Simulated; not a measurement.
## Be2H3I (built on the sites of a database entry of Sr2H3I): phonon inputs changed

Wanted: the effect of changed and faulty phonon settings on Be2H3I (built on the sites of a database entry of Sr2H3I).

Calculated with an electronic-structure code; DFT PBEsol, scalar-relativistic, plane waves, PAW.

Most raw output is cut from this account.

The structure was built from a prototype and need not be the compound's stable phase.

## (1) Starting point

It takes space group P-3m1 (No. 164, trigonal). The conventional cell has a = 3.454 Å, b = 3.454 Å, c = 5.643 Å, α = 90.00°, β = 90.00°, γ = 120.00°. Nearest to Be lie 7 H at 1.46 to 2.11 Å and 3 Be at 2.44 Å and 3 I at 2.91 Å. H has 6 Be at 2.11 Å and 6 H at 2.13 Å nearest. H has 1 Be at 1.46 Å nearest. I has 8 H at 2.82 to 2.87 Å and 6 Be at 2.91 Å nearest. Farther neighbours and most contacts between anions are not listed.

## (2) Linear response at the zone centre

The cell comes from relaxations at this level that are not shown. The zone centre comes first: it holds the modes that light can see, as far as symmetry allows. No field response is asked, since the mesh shows no gap.

The input, input.yaml:

```yaml
crystal:
  lattice:
    - [3.4536400321, 3.372e-06, 0.0]
    - [-1.7268229363, 2.9909383173, 0.0]
    - [0.0, 0.0, 5.6431505783]
  atoms:
    - { symbol: Be, position: [0.6666666667, 0.3333333333, 0.6240659027] }
    - { symbol: Be, position: [0.3333333333, 0.6666666667, 0.3759340973] }
    - { symbol: H, position: [0.0, 0.0, 0.5] }
    - { symbol: H, position: [0.6666666667, 0.3333333333, 0.3657961977] }
    - { symbol: H, position: [0.3333333333, 0.6666666667, 0.6342038023] }
    - { symbol: I, position: [0.0, 0.0, 0.0] }
kpoints:
  mp_grid: { grid: [12, 12, 6] }
hamiltonian:
  xc: pbesol
scf:
  occupations: { method: methfessel_paxton, width: 0.15 }
output:
  eigenvalues: true
phonons:
  method: dfpt
```

Launch:

```sh
dft run input.yaml --threads 4 --pin off --max-ram 7168MiB --backend cpu --events-out ev --progress --plain --runs-dir out
```

Elapsed: 43 s, on 4 threads of Arm Neoverse V1, shared host; peak memory 1 GiB; 2.7 min of CPU time.

Numbers from this step:

```yaml
volume_per_atom: 9.715 Å³
gap_on_the_k_mesh: 0 eV
sum_rule_residual_before_enforcement: 4.07e-5 eV/Å²
point_group: -3m
highest_optical_mode_at_the_zone_centre_no_lo_to_term: 1569 cm⁻¹
lowest_optical_zone_centre_mode: -1040 cm⁻¹
```

Patterns of degenerate modes are one choice out of their space. The modes at Γ (shares of kinetic energy by element, %) (negative means imaginary):

```tsv
mode	frequency (cm⁻¹)	symmetry	Be %	H %	I %
1	-1040.4	Eu	15	85	0
2	-1040.4	Eu	15	85	0
3	-339.0	Eg	96	4	0
4	-339.0	Eg	96	4	0
5	-99.7	Eu	73	13	14
6	-99.7	Eu	73	13	14
7	-15.7	A2u	80	7	13
8	0.0	acoustic	12	2	86
9	0.0	acoustic	12	2	86
10	0.0	acoustic	12	2	86
11	477.7	A1g	94	6	0
12	640.0	A2u	0	98	1
13	677.2	Eg	4	96	0
14	677.2	Eg	4	96	0
15	783.0	Eu	0	100	0
16	783.0	Eu	0	100	0
17	1563.9	A2u	7	93	0
18	1569.2	A1g	6	94	0
```

Displacements in mode 2 (-1040.4 cm⁻¹), the largest set to 1:
```
Be1  0.01 -0.14  0.00
Be2  0.01 -0.14  0.00
H3  -0.06  1.00  0.00
H4  -0.04  0.72  0.00
H5  -0.04  0.72  0.00
I6   0.00  0.00  0.00
```

Displacements in mode 6 (-99.7 cm⁻¹), the largest set to 1:
```
Be1  0.30  0.81  0.00
Be2  0.30  0.81  0.00
H3   0.37  1.00  0.00
H4   0.27  0.72  0.00
H5   0.27  0.72  0.00
I6  -0.05 -0.13  0.00
```

Before it was imposed, the acoustic sum rule was missed by 4.1e-5 eV/Å². Small misses are needed for a sound result but don't prove that mesh and cutoff are converged. The lowest optical mode is imaginary, 1040.4i cm⁻¹, so the energy falls along it.

## (3) Response at finite wavevector

Stability and thermal properties need the whole zone. Linear response on a 3×3×2 q mesh gives force constants as far as a supercell of that size would.

input.yaml, as its differences from that of step 2:

```diff
@@ -22 +22,9 @@
   method: dfpt
+  qmesh: [3, 3, 2]
+  temperatures: { t_max: 1000, t_step: 50 }
+  qpath:
+    path:
+      - [[0.0, 0.0, 0.0], [0.5, 0.0, 0.0], [0.33333333, 0.33333333, 0.0], [0.0, 0.0, 0.0], [0.0, 0.0, 0.5], [0.5, 0.0, 0.5], [0.33333333, 0.33333333, 0.5], [0.0, 0.0, 0.5]]
+      - [[0.5, 0.0, 0.5], [0.5, 0.0, 0.0]]
+      - [[0.33333333, 0.33333333, 0.5], [0.33333333, 0.33333333, 0.0]]
+    npoints: 10
```

Elapsed: 11 min, on 4 threads; peak memory 2.2 GiB; 42 min of CPU time.

This step gave:

| Property | Result |
| --- | --- |
| sum-rule residual before enforcement | 4.00e-5 eV/Å² |
| lowest frequency on the path | -1040 cm⁻¹ |
| highest frequency on the path or at a solved wavevector | 1602 cm⁻¹ |
| lowest mode on the q mesh (acoustic modes at Γ apart) | -1040 cm⁻¹ |

Frequencies (cm⁻¹) solved at each irreducible wavevector; negative means imaginary. Frequencies by wavevector, by row:

```tsv
q in reciprocal lattice units	star	mode 1	mode 2	mode 3	mode 4	mode 16	mode 17	mode 18
0 0 0	1	-1040	-1040	-339	-339	783	1564	1569
0 0 -0.5	1	-1038	-1038	-347.2	-347.2	800	1558	1602
0 0.3333 0	6	-973.3	-662.5	-406.9	-321.1	896	1561	1562
0 0.3333 -0.5	6	-996.1	-639.9	-421.7	-320.1	912.5	1559	1573
0.3333 0.3333 0	2	-940.9	-940.9	-372	-321.8	845.6	1550	1550
0.3333 0.3333 -0.5	2	-847.1	-847.1	-338.9	-336.8	856.8	1560	1560
```

Symmetry leaves 6 wavevectors to solve. The lowest mode among them, the acoustic zeros apart, lies at Γ and is imaginary, 1040.4i cm⁻¹, so the energy falls along it.

## (4) Test: finite displacements in a 5×5×5 supercell

The change under test: finite displacements in a 5×5×5 supercell. Against the base run the input also has a cap on SCF iterations.

input.yaml, as its differences from that of step 3:

```diff
@@ -18,2 +18,3 @@
   occupations: { method: methfessel_paxton, width: 0.15 }
+  max_iter: 100
 output:
@@ -21,4 +22,4 @@
 phonons:
-  method: dfpt
-  qmesh: [3, 3, 2]
+  method: fd
+  supercell: [5, 5, 5]
   temperatures: { t_max: 1000, t_step: 50 }
```

Wall time 0.01 s (4 threads); peak memory 0.28 GiB.

The input was rejected at the start.

The program's message: “Error: 3 input errors — fix all and re-run
  1. invalid value for `phonons.supercell`: axis 0: the count 5 must divide kpoints.mp_grid.grid dimension 12 — the displaced supercells solve the k-mesh fol …”

The fault put into the input: a supercell that doesn't divide the k mesh.

## (5) Test: a typed displacement of 0.002 Å

The change under test: a typed displacement of 0.002 Å. A short step drowns in force noise and a long one picks up anharmonic terms. Against the base run the input also has finite displacements, to which this key belongs, in place of linear response, in the unit cell.

input.yaml, the sections that differ from step 4:

```yaml
scf:
  occupations: { method: methfessel_paxton, width: 0.15 }
phonons:
  method: fd
  supercell: [1, 1, 1]
  amplitude: 0.002
# crystal, kpoints, hamiltonian, output: as in step 4
```

Wall time 28 s (4 threads); peak memory 0.6 GiB.

This step gave:

```yaml
sum_rule_residual_before_enforcement: 0.001807 eV/Å²
```

Patterns of degenerate modes are one choice out of their space. The modes at Γ (shares of kinetic energy by element, %) (negative means imaginary):

```tsv
mode	frequency (cm⁻¹)	symmetry	Be %	H %	I %
1	-1040.4	Eu	15	85	0
2	-1040.4	Eu	15	85	0
3	-339.0	Eg	96	4	0
4	-339.0	Eg	96	4	0
5	-99.7	Eu	73	13	14
6	-99.7	Eu	73	13	14
7	-15.3	A2u	80	7	13
8	0.0	acoustic	12	2	86
9	0.0	acoustic	12	2	86
10	0.0	acoustic	12	2	86
11	477.7	A1g	94	6	0
12	640.0	A2u	0	98	1
13	677.2	Eg	4	96	0
14	677.2	Eg	4	96	0
15	783.0	Eu	0	100	0
16	783.0	Eu	0	100	0
17	1563.9	A2u	7	93	0
18	1569.2	A1g	6	94	0
```

With finite displacements and a typed displacement of 0.002 Å in place of linear response, the modes at Γ move by up to 0.4 cm⁻¹.

## (6) Test: response accuracy high

The change under test: response accuracy high. The key sets when the response loops end. Against the base run the input also has a 2×2×2 q mesh.

input.yaml, as its differences from that of step 5:

```diff
@@ -21,4 +21,11 @@
 phonons:
-  method: fd
-  supercell: [1, 1, 1]
-  amplitude: 0.002
+  method: dfpt
+  qmesh: [2, 2, 2]
+  temperatures: { t_max: 1000, t_step: 50 }
+  qpath:
+    path:
+      - [[0.0, 0.0, 0.0], [0.5, 0.0, 0.0], [0.33333333, 0.33333333, 0.0], [0.0, 0.0, 0.0], [0.0, 0.0, 0.5], [0.5, 0.0, 0.5], [0.33333333, 0.33333333, 0.5], [0.0, 0.0, 0.5]]
+      - [[0.5, 0.0, 0.5], [0.5, 0.0, 0.0]]
+      - [[0.33333333, 0.33333333, 0.5], [0.33333333, 0.33333333, 0.0]]
+    npoints: 10
+  response_accuracy: high
```

Elapsed: 50 s, on 4 threads; peak memory 1.1 GiB.

The run was cut off at the time limit after its SCF cycle had converged; no result of it is taken.

The program's message: “Warning: rende”

## (7) Summary of results

* highest optical mode at the zone centre (no LO-TO term), base: 1569 cm⁻¹
* lowest optical zone-centre mode, base: -1040 cm⁻¹
* highest optical mode at the zone centre (no LO-TO term), a typed displacement of 0.002 Å: 1569 cm⁻¹
* lowest optical zone-centre mode, a typed displacement of 0.002 Å: -1040 cm⁻¹

What this shows: With finite displacements in a 5×5×5 supercell the run was refused at the start: a supercell that doesn't divide the k mesh. With finite displacements and a typed displacement of 0.002 Å in place of linear response, the modes at Γ move by up to 0.4 cm⁻¹. With response accuracy high the run was stopped at its time limit after 50 s, which says nothing on the setting. The base run itself has imaginary modes: it ran to its end, but the structure is not a minimum. With no gap, or one that is small against the smearing, the frequencies hang on the k mesh and the smearing, most of all near Kohn anomalies. Spin-orbit coupling is left out, which can matter for the heavy elements here. The starting cell was built on a prototype and not taken from a measurement, so the phase need not exist. These are harmonic frequencies at zero temperature: anharmonic shifts, linewidths and thermal expansion are left out.

[Logs are printed without paths, hosts, clocks, repeated set-up lines and the standing remarks that a program may print on its own settings, such as how far it seeks lower states.]

[Hosts, paths, dates, database ids (printed as entryN), source tags and the programs' standing remarks are cut or masked in the printed files.]
